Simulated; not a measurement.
# The 1T-HfS2 bilayer (AA) under a gate, part 4 of 4

Wanted: Fermi level and gate voltage of the 1T-HfS2 bilayer (AA) as it is charged.

Plane-wave DFT, PBEsol-D3(BJ), built-in PAW.

So far. Step 9 (Gated layer, added electrons -10×10¹³ per cm²): Against the uncharged case this takes -6.45 V.

## (13) Varying the input

An input spoilt on purpose, to show how the run answers: it repeats the earlier run at 1 × 10¹³ added electrons per cm² with scf.mixing to algorithm: anderson, beta: 1.0, ndim: 1, preconditioner: none, and scf.max_iter set to 60.

Contents of input.yaml:

```yaml
crystal:
  lattice:
    - [3.5588327478, 0.0, 0.0]
    - [-1.7794163739, 3.0820395675, 0.0]
    - [0.0, 0.0, 47.915654545]
  atoms:
    - { symbol: S, position: [0.6666666667, 0.3333333333, 0.4111391191] }
    - { symbol: Hf, position: [0.0, 0.0, 0.441590273] }
    - { symbol: S, position: [0.3333333333, 0.6666666667, 0.4720160117] }
    - { symbol: S, position: [0.6666666667, 0.3333333333, 0.5279839883] }
    - { symbol: Hf, position: [0.0, 0.0, 0.558409727] }
    - { symbol: S, position: [0.3333333333, 0.6666666667, 0.5888608809] }
  periodic: [true, true, false]
  symmetry: { detect: true }
total_charge: -0.010968
kpoints:
  mp_grid: { grid: [48, 48, 1] }
hamiltonian:
  xc: pbesol
  dispersion: d3bj
scf:
  occupations: { method: fermi_dirac, width: 0.02585 }
  convergence: { dr2_threshold: 1.0e-10 }
  mixing: { algorithm: anderson, beta: 1.0, ndim: 1, preconditioner: none }
  max_iter: 60
output:
  forces: true
  eigenvalues: true
  write_potential: true
  write_density: true
  volumetric_format: npy
external_charges:
  - { charge: 0, barrier: 10, axis: 3, height: 30.716, sigma: 0.25 }
  - { charge: 0.010968, axis: 3, height: 32.216, sigma: 0.33 }
```

Started as:

```console
$ dft run input.yaml --threads 4 --pin off --max-ram 12288MiB --backend cpu --events-out ev --progress --plain --runs-dir out
```

Numbers of over 12 decimals in the logs are rounded to 6 here.

Log:

```text
Engine: dft, aarch64-unknown-linux-gnu
Pseudopotentials: kind: paw
Pseudopotential: S, paw, valence charge 6, recommended cutoff 420 eV (normal), S.paw
Pseudopotential: Hf, paw, valence charge 26, recommended cutoff 420 eV (normal), Hf.paw
Functional definition: PBEsol
  exchange = pbesol_x
  correlation = pbesol_c
Crystal: 6 atoms, lattice volume = 525.561 Å³
Basis set: ecut = 420 eV, 10151 PW (Γ), exchange–correlation on 48×48×648 points (8 copies of the dense FFT grid, shifted against one another)
Bands: 46, of which v1, the nominal top of the filled ones, is band 38 counted from 1 (37 counted from 0)
Symmetry: 6 space group operations
k-points: 217 of 2304 (time reversal used)
Non-local potential: S, projectors of the file, l = 0: 2, l = 1: 2, l = 2: 2
Non-local potential: Hf, projectors of the file, l = 0: 3, l = 1: 2, l = 2: 2, l = 3: 3
PAW form: soft (Blöchl's): semilocal exchange-correlation on the pseudo side does not see the compensation charge
PAW frozen core: S, regenerated for the run's functional, and the local potential with it (the file was generated under x = pbe(κ = 0.804, μ = 0.219515), c = pbe(β = 0.066725))
PAW frozen core: Hf, regenerated for the run's functional, and the local potential with it (the file was generated under x = pbe(κ = 0.804, μ = 0.219515), c = pbe(β = 0.066725))
PAW one-centre angular grid: S, 110 points (default); XC on 64 Gauss nodes
PAW one-centre angular grid: Hf, 590 points (default); XC on 64 Gauss nodes
Initial density: superposition of atomic densities (neutral atoms: chi_scale 0, normalization atom, screened)
Initial wavefunctions: pseudopotential atomic-orbital guess
Functional: x = pbesol(κ = 0.804, μ = 0.123457), c = pbesol(β = 0.046)
SCF iter   1: F=—  HF=-34748.189411 eV  |F-HF|=—  |Δ(HF+E_count)|=         —  Δρ=2.49e-2  dr2=4.78e0  ethr=3.10e-3  ⟨swp⟩=16.1  Hψ=72208  notcnv=0  defer=5
SCF iter   2: F=—  HF=-34750.648592 eV  |F-HF|=—  |Δ(HF+E_count)|=    2.46e0  Δρ=4.03e-2  dr2=1.97e1  ethr=3.10e-3  ⟨swp⟩=5.3  Hψ=30177  notcnv=0  defer=434
SCF iter   3: F=—  HF=-35024.392886 eV  |F-HF|=—  |Δ(HF+E_count)|=    2.74e2  Δρ=5.73e-1  dr2=3.41e4  ethr=3.10e-3  ⟨swp⟩=35.3  Hψ=234253  notcnv=0  defer=1099
SCF iter   4: F=—  HF=-147307.568910 eV  |F-HF|=—  |Δ(HF+E_count)|=    1.12e5  Δρ=1.45e0  dr2=1.78e5  ethr=3.10e-3  ⟨swp⟩=46.0  Hψ=632739  notcnv=8439  defer=1539
```

Wall time 10 min (4 threads of Arm Neoverse V2, shared host); peak memory 3.5 GiB.

Residual by cycle:

cycle, log10 residual and a bar from the least value:
```
        1        0.7 
        2        1.3 ####
        3        4.5 #########################
        4        5.3 ##############################
```

The run was cut off at its time limit.

After 4 cycles the residual stands at 1.8e5.

The fault put into the input: mixing far too strong.

## (14) A changed input: scf.eigensolver.kind = "davidson"

Another changed input: it repeats the earlier run at 1 × 10¹³ added electrons per cm² with scf.eigensolver.kind to davidson.

Changes to input.yaml since step 13:

```diff
@@ -23,4 +23,3 @@
   convergence: { dr2_threshold: 1.0e-10 }
-  mixing: { algorithm: anderson, beta: 1.0, ndim: 1, preconditioner: none }
-  max_iter: 60
+  eigensolver: { kind: davidson }
 output:
```

Log:

```text
[...]
Crystal: 6 atoms, lattice volume = 525.561 Å³
Basis set: ecut = 420 eV, 10151 PW (Γ), exchange–correlation on 48×48×648 points (8 copies of the dense FFT grid, shifted against one another)
Bands: 46, of which v1, the nominal top of the filled ones, is band 38 counted from 1 (37 counted from 0)
Symmetry: 6 space group operations
k-points: 217 of 2304 (time reversal used)
[...]
SCF iter  15: F=-34746.655534 eV  HF=-34746.655534 eV  |F-HF|=3.42e-10  |Δ(HF+E_count)|=  2.62e-10  Δρ=3.00e-8  dr2=4.90e-12  ethr=1.58e-12 (applied; sched 1.00e-12)  ⟨swp⟩=3.4  Hψ=18600  notcnv=12
the search or the solves at the SCF's close seem to have found levels that the self-consistency loop had missed (the run counts 3). By its estimate they hold under 1e-12 electrons; where the run keeps them, the occupations were computed again with them
SCF 1 converged in 15 iterations: F = -34746.655534 eV  dr2 = 4.90e-12
  Residual-converged pass: ⟨swp⟩=9.2  Hψ=57746  notcnv=0  max |occ|·‖R‖ = 1.0e-8 eV (tolerance 1.0e-8 eV)  dr2=6.68e-12  dr2_onsite=6.97e-13  max |Δocc| = 5.2e-9
[...]
SCF converged after 15 iterations
Free energy (F): -34746.655534 eV
[...]
Internal energy: -34746.654711 eV  (E = F + TS)
E sigma→0 (E₀):  -34746.655122 eV
Entropy (-TS):   -0.000823 eV (-0.137 meV/atom)
Fermi energy:    -4.963811 eV
[...]
--- Forces (eV/Å), atoms and charges each counted from 1 ---
  atom   1  S      0.00000000     0.00000000     0.00250854
  atom   2  Hf     0.00000000    -0.00000000    -0.00827142
  atom   3  S      0.00000000    -0.00000000     0.00380359
  atom   4  S      0.00000000     0.00000000     0.01264222
  atom   5  Hf     0.00000000     0.00000000    -0.04890741
  atom   6  S      0.00000000    -0.00000000    -0.05357730
  external charge   1     0.00000000     0.00000000     0.09279303
  external charge   2     0.00000000     0.00000000    -0.00099145
  max |Σ_I F_I| component, the external charges' with the atoms': 2.06e-7 eV/Å
--- Band table (eV; the first three rows and the last of 217) ---
  k-point 0: bands = [... 34 lower, -5.9660, -5.9660, -5.8266, -5.8266, -3.9504, -3.9504, -3.8893, -3.8893, ... 4 higher]
  k-point 1: bands = [... 34 lower, -6.0032, -5.9834, -5.8674, -5.8421, -3.9440, -3.9309, -3.8817, -3.8689, ... 4 higher]
  k-point 2: bands = [... 34 lower, -6.0934, -6.0331, -5.9821, -5.8868, -3.9310, -3.8744, -3.8664, -3.8107, ... 4 higher]
  k-point 216: bands = [... 34 lower, -8.0496, -7.8172, -7.8000, -7.6444, -3.1528, -3.0077, -2.4863, -2.4752, ... 4 higher]
```

Elapsed: 3.9 min, on 4 threads; peak memory 2.5 GiB; 16 min of CPU time.

Numbers from this step:

| Item | Value |
| --- | --- |
| energy at zero smearing | -34746.6551 eV |
| potential beyond the upper barrier and gate, less the barrier, from the Fermi level | 4.578 eV |

Force by atom:

```tsv
atom	x (eV/Å)	y (eV/Å)	z (eV/Å)	size
S1	0.0000	0.0000	0.0025	0.0025
Hf2	0.0000	0.0000	-0.0083	0.0083
S3	0.0000	0.0000	0.0038	0.0038
S4	0.0000	0.0000	0.0126	0.0126
Hf5	0.0000	0.0000	-0.0489	0.0489
S6	0.0000	0.0000	-0.0536	0.0536
```

```tsv
quantity	this run	earlier run	difference
potential beyond the upper barrier and gate, less the barrier, from the Fermi level (eV)	4.578	4.578	0
```

Nothing in the table moves by 0.01 in its unit.

## (15) Outcome

| Property | Result |
| --- | --- |
| gap with uncharged gates | 0.888 eV |
| gate voltage at 10×10¹³ holes per cm² | -6.45 V |
| gate voltage at 10×10¹³ electrons per cm² | +6.15 V |
| total capacitance near 6.5×10¹³ holes per cm² | 2.69 µF/cm² |

**Reading.** Putting 10×10¹³ holes per cm² on the layer takes -6.45 V on the gate; how far the Fermi level moves against the bands is taken for single layers without spin and with an even electron count alone. Between the first holes and the first electrons the voltage runs over 2.07 V: the drop across the plates for that charge, plus the way of the Fermi level through the region of the 0.89 eV gap. The zero of the voltage lies where the smearing puts the uncharged Fermi level. Plates 4 Å apart would give 2.21 µF/cm² in vacuum; the computed total runs from 1.5 to 2.84 µF/cm². A value over that of the plates means that the screening charge has its centre outside the outer atoms; a low density of states works the other way. Few carriers sample few k-points, so the slopes at the lowest densities depend on the mesh and on the temperature. The gates are charged sheets behind model barriers, not atoms. Spin-orbit coupling is left out, which matters for the bands of elements this heavy. With this functional, D3(BJ) tends to leave the relaxed cell short of measured lattice constants, by some per cent.

[Logs are printed without paths, hosts, clocks, repeated set-up lines and the standing remarks that a program may print on its own settings, such as how far it seeks lower states.]

[Hosts, paths, dates, database ids (printed as entryN), source tags and the programs' standing remarks are cut or masked in the printed files.]

[Maps of the electrostatic potential energy from the program leave out the sawtooth potential of an applied field or a dipole correction, so their vacuum need not be flat; planar profiles and work functions include it.]
